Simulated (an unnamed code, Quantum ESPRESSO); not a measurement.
# Hf2CO2 MXene, 1 layer: capacitance across a vacuum gap, part 3 of 6

How does the Fermi level of Hf2CO2 MXene, 1 layer move as charge is added against a counter-electrode?

Quantum ESPRESSO 7.5; plane-wave DFT, PBE, GBRV ultrasoft pseudopotentials; geometry by the unnamed code with PAW datasets.

So far. Step 3 (SCF with pw.x: charge -0.0281 e): Gauss's law asks for a slope of 180.95 q/A = -0.548 eV/Å in the gap; the run gives -0.548. Step 4 (SCF with pw.x: charge -0.0141 e): The electrode's potential over the Fermi level goes from 1.871 to 3.163 eV, the far face's from 4.433 to 4.454 eV.

### Step 5. Ground state

Input file q2.in:

```
&control
  prefix = 'q2'
  outdir = './out'
  pseudo_dir = './pseudo'
  calculation = 'scf'
  tprnfor = .true.
/
&system
  ibrav = 0
  nat = 5
  ntyp = 3
  ecutwfc = 40
  ecutrho = 200
  occupations = 'smearing'
  smearing = 'fd'
  degauss = 0.004
  assume_isolated = 'esm'
  esm_bc = 'bc3'
  tot_charge = 0.0
/
&electrons
  conv_thr = 1e-08
  mixing_beta = 0.4
  electron_maxstep = 120
  mixing_mode = 'local-TF'
  startingpot = 'file'
/
ATOMIC_SPECIES
  O   15.9990  o_pbe_v1.2.uspp.F.UPF
  Hf  178.4900  hf_pbe_v1.uspp.F.UPF
  C   12.0110  c_pbe_v1.2.uspp.F.UPF
CELL_PARAMETERS angstrom
  3.27457451078961 -0.00000000000000 -0.00000000000000
  -1.63728725539481 2.83586471292881 -0.00000000000000
  -0.00000000000000 -0.00000000000000 20.95294679560000
ATOMIC_POSITIONS crystal
  O   0.333333333333 0.666666666667 0.032787300979
  Hf  0.666666666667 0.333333333333 0.077364144307
  C   -0.000000000000 -0.000000000000 0.143177796725
  Hf  0.333333333333 0.666666666667 0.208991888472
  O   0.666666666667 0.333333333333 0.253568602013
K_POINTS automatic
  24 24 1 0 0 0
```

The run is started by

```console
> cp -r out/q1.save out/q2.save
> OMP_NUM_THREADS=1 mpirun -n 4 pw.x -nk 4 -in q2.in > q2.out
```

The log of the run:

```text
[banner, memory and clock lines left out]
Program PWSCF v.7.5 starts
[...]
Message from routine setup:
[...]
number of electrons       =        40.00
     number of Kohn-Sham states=           24
     kinetic-energy cutoff     =      40.0000  Ry
     charge density cutoff     =     200.0000  Ry
[...]
number of k points=    61  Fermi-Dirac smearing, width (Ry)=  0.0040
[...]
Dense  grid:    62567 G-vectors     FFT dimensions: (  27,  27, 180)
[...]
The initial density is read from file :
[...]
negative rho (up, down):  2.245E-01 0.000E+00
     Starting wfcs are   38 randomized atomic wfcs
[...]
negative rho (up, down):  2.246E-01 0.000E+00
[...]
estimated scf accuracy    <       0.00949833 Ry
[...]
negative rho (up, down):  2.250E-01 0.000E+00
[...]
estimated scf accuracy    <       0.00705606 Ry
[...]
negative rho (up, down):  2.248E-01 0.000E+00
[...]
estimated scf accuracy    <       0.00106221 Ry
[...]
negative rho (up, down):  2.246E-01 0.000E+00
[...]
estimated scf accuracy    <       0.00132456 Ry
[...]
negative rho (up, down):  2.244E-01 0.000E+00
[...]
estimated scf accuracy    <       0.00017156 Ry
[...]
negative rho (up, down):  2.245E-01 0.000E+00
[...]
estimated scf accuracy    <       0.00069099 Ry
[...]
negative rho (up, down):  2.245E-01 0.000E+00
[...]
estimated scf accuracy    <       0.00043315 Ry
[...]
negative rho (up, down):  2.244E-01 0.000E+00
[...]
estimated scf accuracy    <       0.00003981 Ry
[...]
negative rho (up, down):  2.244E-01 0.000E+00
[...]
estimated scf accuracy    <       0.00000810 Ry
[...]
negative rho (up, down):  2.245E-01 0.000E+00
[...]
estimated scf accuracy    <       0.00001274 Ry
[...]
negative rho (up, down):  2.245E-01 0.000E+00
[...]
estimated scf accuracy    <       0.00002333 Ry
[...]
negative rho (up, down):  2.246E-01 0.000E+00
[...]
estimated scf accuracy    <       0.00001327 Ry
[...]
negative rho (up, down):  2.246E-01 0.000E+00
[...]
estimated scf accuracy    <       0.00000254 Ry
[...]
negative rho (up, down):  2.246E-01 0.000E+00
[...]
estimated scf accuracy    <       0.00000483 Ry
[...]
negative rho (up, down):  2.246E-01 0.000E+00
[...]
estimated scf accuracy    <       0.00000717 Ry
[...]
negative rho (up, down):  2.246E-01 0.000E+00
[...]
estimated scf accuracy    <       0.00000495 Ry
[...]
negative rho (up, down):  2.246E-01 0.000E+00
[...]
estimated scf accuracy    <       0.00000022 Ry
[...]
negative rho (up, down):  2.246E-01 0.000E+00
[...]
estimated scf accuracy    <       0.00000004 Ry
[...]
negative rho (up, down):  2.246E-01 0.000E+00
[...]
estimated scf accuracy    <       0.00000005 Ry
[...]
negative rho (up, down):  2.246E-01 0.000E+00
[...]
estimated scf accuracy    <       0.00000003 Ry
[...]
negative rho (up, down):  2.246E-01 0.000E+00
[...]
the Fermi energy is    -4.9163 ev
!    total energy              =    -394.57557669 Ry
     estimated scf accuracy    <          1.5E-09 Ry
     smearing contrib. (-TS)   =      -0.00000018 Ry
     internal energy E=F+TS    =    -394.57557651 Ry
[...]
one-electron contribution =  -14910.13554881 Ry
     hartree contribution      =    7449.21640732 Ry
     xc contribution           =    -169.86759497 Ry
     ewald contribution        =    7236.21115995 Ry
     convergence has been achieved in  21 iterations
     negative rho (up, down):  2.246E-01 0.000E+00
[...]
Total force =     0.005280     Total SCF correction =     0.000093
[...]
```

Read from the output:

```
Fermi energy                                                   : -4.916 eV
vacuum line at the lower end of the cell, over the Fermi level : 4.917 eV
slope of the potential above                                   : 2.55e-5 eV/Å
vacuum line at the upper end of the cell, over the Fermi level : 4.916 eV
```

The run needed 21 iterations to bring the estimated error under 1e-08 Ry.

The electrode's potential over the Fermi level goes from 3.163 to 4.916 eV, the far face's from 4.454 to 4.917 eV. The neutral sheet has a gap, in which the smearing places the Fermi level.

### Step 6. SCF with pw.x: charge 0.0141 e

q3.in is the input of step 5 with these lines changed:

```diff
@@ -1,3 +1,3 @@
 &control
-  prefix = 'q2'
+  prefix = 'q3'
   outdir = './out'
@@ -18,3 +18,3 @@
   esm_bc = 'bc3'
-  tot_charge = 0.0
+  tot_charge = 0.0141
 /
```

The run is started by

```console
> cp -r out/q2.save out/q3.save
> OMP_NUM_THREADS=1 mpirun -n 4 pw.x -nk 4 -in q3.in > q3.out
```

The log of the run:

```text
[banner, memory and clock lines left out]
Program PWSCF v.7.5 starts
[...]
Message from routine setup:
[...]
number of electrons       =        39.99
     number of Kohn-Sham states=           24
     kinetic-energy cutoff     =      40.0000  Ry
     charge density cutoff     =     200.0000  Ry
[...]
number of k points=    61  Fermi-Dirac smearing, width (Ry)=  0.0040
[...]
Dense  grid:    62567 G-vectors     FFT dimensions: (  27,  27, 180)
[...]
The initial density is read from file :
[...]
negative rho (up, down):  2.246E-01 0.000E+00
     Starting wfcs are   38 randomized atomic wfcs
[...]
negative rho (up, down):  2.246E-01 0.000E+00
[...]
estimated scf accuracy    <       0.00941577 Ry
[...]
negative rho (up, down):  2.250E-01 0.000E+00
[...]
estimated scf accuracy    <       0.00693006 Ry
[...]
negative rho (up, down):  2.249E-01 0.000E+00
[...]
estimated scf accuracy    <       0.00111956 Ry
[...]
negative rho (up, down):  2.247E-01 0.000E+00
[...]
estimated scf accuracy    <       0.00134936 Ry
[...]
negative rho (up, down):  2.244E-01 0.000E+00
[...]
estimated scf accuracy    <       0.00016875 Ry
[...]
negative rho (up, down):  2.245E-01 0.000E+00
[...]
estimated scf accuracy    <       0.00076808 Ry
[...]
negative rho (up, down):  2.245E-01 0.000E+00
[...]
estimated scf accuracy    <       0.00036893 Ry
[...]
negative rho (up, down):  2.245E-01 0.000E+00
[...]
estimated scf accuracy    <       0.00000768 Ry
[...]
negative rho (up, down):  2.245E-01 0.000E+00
[...]
estimated scf accuracy    <       0.00000649 Ry
[...]
negative rho (up, down):  2.245E-01 0.000E+00
[...]
estimated scf accuracy    <       0.00001389 Ry
[...]
negative rho (up, down):  2.245E-01 0.000E+00
[...]
estimated scf accuracy    <       0.00002072 Ry
[...]
negative rho (up, down):  2.246E-01 0.000E+00
[...]
estimated scf accuracy    <       0.00000167 Ry
[...]
negative rho (up, down):  2.246E-01 0.000E+00
[...]
estimated scf accuracy    <       0.00000118 Ry
[...]
negative rho (up, down):  2.246E-01 0.000E+00
[...]
estimated scf accuracy    <       0.00000028 Ry
[...]
negative rho (up, down):  2.246E-01 0.000E+00
[...]
estimated scf accuracy    <       0.00000096 Ry
[...]
negative rho (up, down):  2.246E-01 0.000E+00
[...]
estimated scf accuracy    <       0.00000042 Ry
[...]
negative rho (up, down):  2.246E-01 0.000E+00
[...]
estimated scf accuracy    <       0.00000026 Ry
[...]
negative rho (up, down):  2.246E-01 0.000E+00
[...]
estimated scf accuracy    <       0.00000006 Ry
[...]
negative rho (up, down):  2.246E-01 0.000E+00
[...]
estimated scf accuracy    <       0.00000001 Ry
[...]
negative rho (up, down):  2.247E-01 0.000E+00
[...]
the Fermi energy is    -6.7246 ev
!    total energy              =    -394.56934335 Ry
     estimated scf accuracy    <          9.8E-09 Ry
     smearing contrib. (-TS)   =      -0.00011718 Ry
     internal energy E=F+TS    =    -394.56922617 Ry
[...]
one-electron contribution =  -14906.37937597 Ry
     hartree contribution      =    7445.45663968 Ry
     xc contribution           =    -169.85764982 Ry
     ewald contribution        =    7236.21115995 Ry
     convergence has been achieved in  20 iterations
     negative rho (up, down):  2.247E-01 0.000E+00
[...]
Total force =     0.012867     Total SCF correction =     0.000207
[...]
```

This step gave:

```
Fermi energy                                                   : -6.725 eV
vacuum line at the lower end of the cell, over the Fermi level : 5.428 eV
slope of the potential above                                   : 0.2751 eV/Å
vacuum line at the upper end of the cell, over the Fermi level : 6.725 eV
```

The electrode's potential over the Fermi level goes from 4.916 to 6.725 eV, the far face's from 4.917 to 5.428 eV. The neutral sheet has a gap, in which the smearing places the Fermi level.

### Step 7. Self-consistent run: charge 0.0281 e

q4.in is the input of step 6 with these lines changed:

```diff
@@ -1,3 +1,3 @@
 &control
-  prefix = 'q3'
+  prefix = 'q4'
   outdir = './out'
@@ -18,3 +18,3 @@
   esm_bc = 'bc3'
-  tot_charge = 0.0141
+  tot_charge = 0.0281
 /
```

The run is started by

```console
> cp -r out/q3.save out/q4.save
> OMP_NUM_THREADS=1 mpirun -n 4 pw.x -nk 4 -in q4.in > q4.out
```

The log of the run:

```text
[banner, memory and clock lines left out]
Program PWSCF v.7.5 starts
[...]
Message from routine setup:
[...]
number of electrons       =        39.97
     number of Kohn-Sham states=           24
     kinetic-energy cutoff     =      40.0000  Ry
     charge density cutoff     =     200.0000  Ry
[...]
number of k points=    61  Fermi-Dirac smearing, width (Ry)=  0.0040
[...]
Dense  grid:    62567 G-vectors     FFT dimensions: (  27,  27, 180)
[...]
The initial density is read from file :
[...]
negative rho (up, down):  2.246E-01 0.000E+00
     Starting wfcs are   38 randomized atomic wfcs
[...]
negative rho (up, down):  2.246E-01 0.000E+00
[...]
estimated scf accuracy    <       0.00920933 Ry
[...]
negative rho (up, down):  2.250E-01 0.000E+00
[...]
estimated scf accuracy    <       0.00674674 Ry
[...]
negative rho (up, down):  2.249E-01 0.000E+00
[...]
estimated scf accuracy    <       0.00114842 Ry
[...]
negative rho (up, down):  2.247E-01 0.000E+00
[...]
estimated scf accuracy    <       0.00127985 Ry
[...]
negative rho (up, down):  2.245E-01 0.000E+00
[...]
estimated scf accuracy    <       0.00016334 Ry
[...]
negative rho (up, down):  2.245E-01 0.000E+00
[...]
estimated scf accuracy    <       0.00080683 Ry
[...]
negative rho (up, down):  2.245E-01 0.000E+00
[...]
estimated scf accuracy    <       0.00037492 Ry
[...]
negative rho (up, down):  2.245E-01 0.000E+00
[...]
estimated scf accuracy    <       0.00000708 Ry
[...]
negative rho (up, down):  2.245E-01 0.000E+00
[...]
estimated scf accuracy    <       0.00000518 Ry
[...]
negative rho (up, down):  2.245E-01 0.000E+00
[...]
estimated scf accuracy    <       0.00000614 Ry
[...]
negative rho (up, down):  2.245E-01 0.000E+00
[...]
estimated scf accuracy    <       0.00001697 Ry
[...]
negative rho (up, down):  2.246E-01 0.000E+00
[...]
estimated scf accuracy    <       0.00000305 Ry
[...]
negative rho (up, down):  2.246E-01 0.000E+00
[...]
estimated scf accuracy    <       0.00001259 Ry
[...]
negative rho (up, down):  2.246E-01 0.000E+00
[...]
estimated scf accuracy    <       0.00000729 Ry
[...]
negative rho (up, down):  2.246E-01 0.000E+00
[...]
estimated scf accuracy    <       0.00000075 Ry
[...]
negative rho (up, down):  2.246E-01 0.000E+00
[...]
estimated scf accuracy    <       0.00000038 Ry
[...]
negative rho (up, down):  2.246E-01 0.000E+00
[...]
estimated scf accuracy    <       0.00000019 Ry
[...]
negative rho (up, down):  2.246E-01 0.000E+00
[...]
estimated scf accuracy    <       0.00000039 Ry
[...]
negative rho (up, down):  2.247E-01 0.000E+00
[...]
estimated scf accuracy    <       0.00000006 Ry
[...]
negative rho (up, down):  2.247E-01 0.000E+00
[...]
estimated scf accuracy    <       0.00000005 Ry
[...]
negative rho (up, down):  2.247E-01 0.000E+00
[...]
estimated scf accuracy    <       0.00000001 Ry
[...]
negative rho (up, down):  2.247E-01 0.000E+00
[...]
the Fermi energy is    -8.0850 ev
!    total energy              =    -394.56171775 Ry
     estimated scf accuracy    <          3.7E-09 Ry
     smearing contrib. (-TS)   =      -0.00016853 Ry
     internal energy E=F+TS    =    -394.56154922 Ry
[...]
one-electron contribution =  -14902.62984282 Ry
     hartree contribution      =    7441.70468709 Ry
     xc contribution           =    -169.84755343 Ry
     ewald contribution        =    7236.21115995 Ry
     convergence has been achieved in  22 iterations
     negative rho (up, down):  2.247E-01 0.000E+00
[...]
Total force =     0.021380     Total SCF correction =     0.000064
[...]
```

This step gave:

```
Fermi energy                                                   : -8.085 eV
vacuum line at the lower end of the cell, over the Fermi level : 5.494 eV
slope of the potential above                                   : 0.5483 eV/Å
vacuum line at the upper end of the cell, over the Fermi level : 8.086 eV
```

The electrode's potential over the Fermi level goes from 6.725 to 8.086 eV, the far face's from 5.428 to 5.494 eV.

[end of part 3 of 6]

[Logs are printed without paths, hosts, clocks, repeated set-up lines and the standing remarks that a program may print on its own settings, such as how far it seeks lower states.]

[Hosts, paths, dates, database ids (printed as entryN), source tags and the programs' standing remarks are cut or masked in the printed files.]

[Maps of the electrostatic potential energy from the unnamed code leave out the sawtooth potential of an applied field or a dipole correction, so their vacuum need not be flat; planar profiles and work functions include it.]
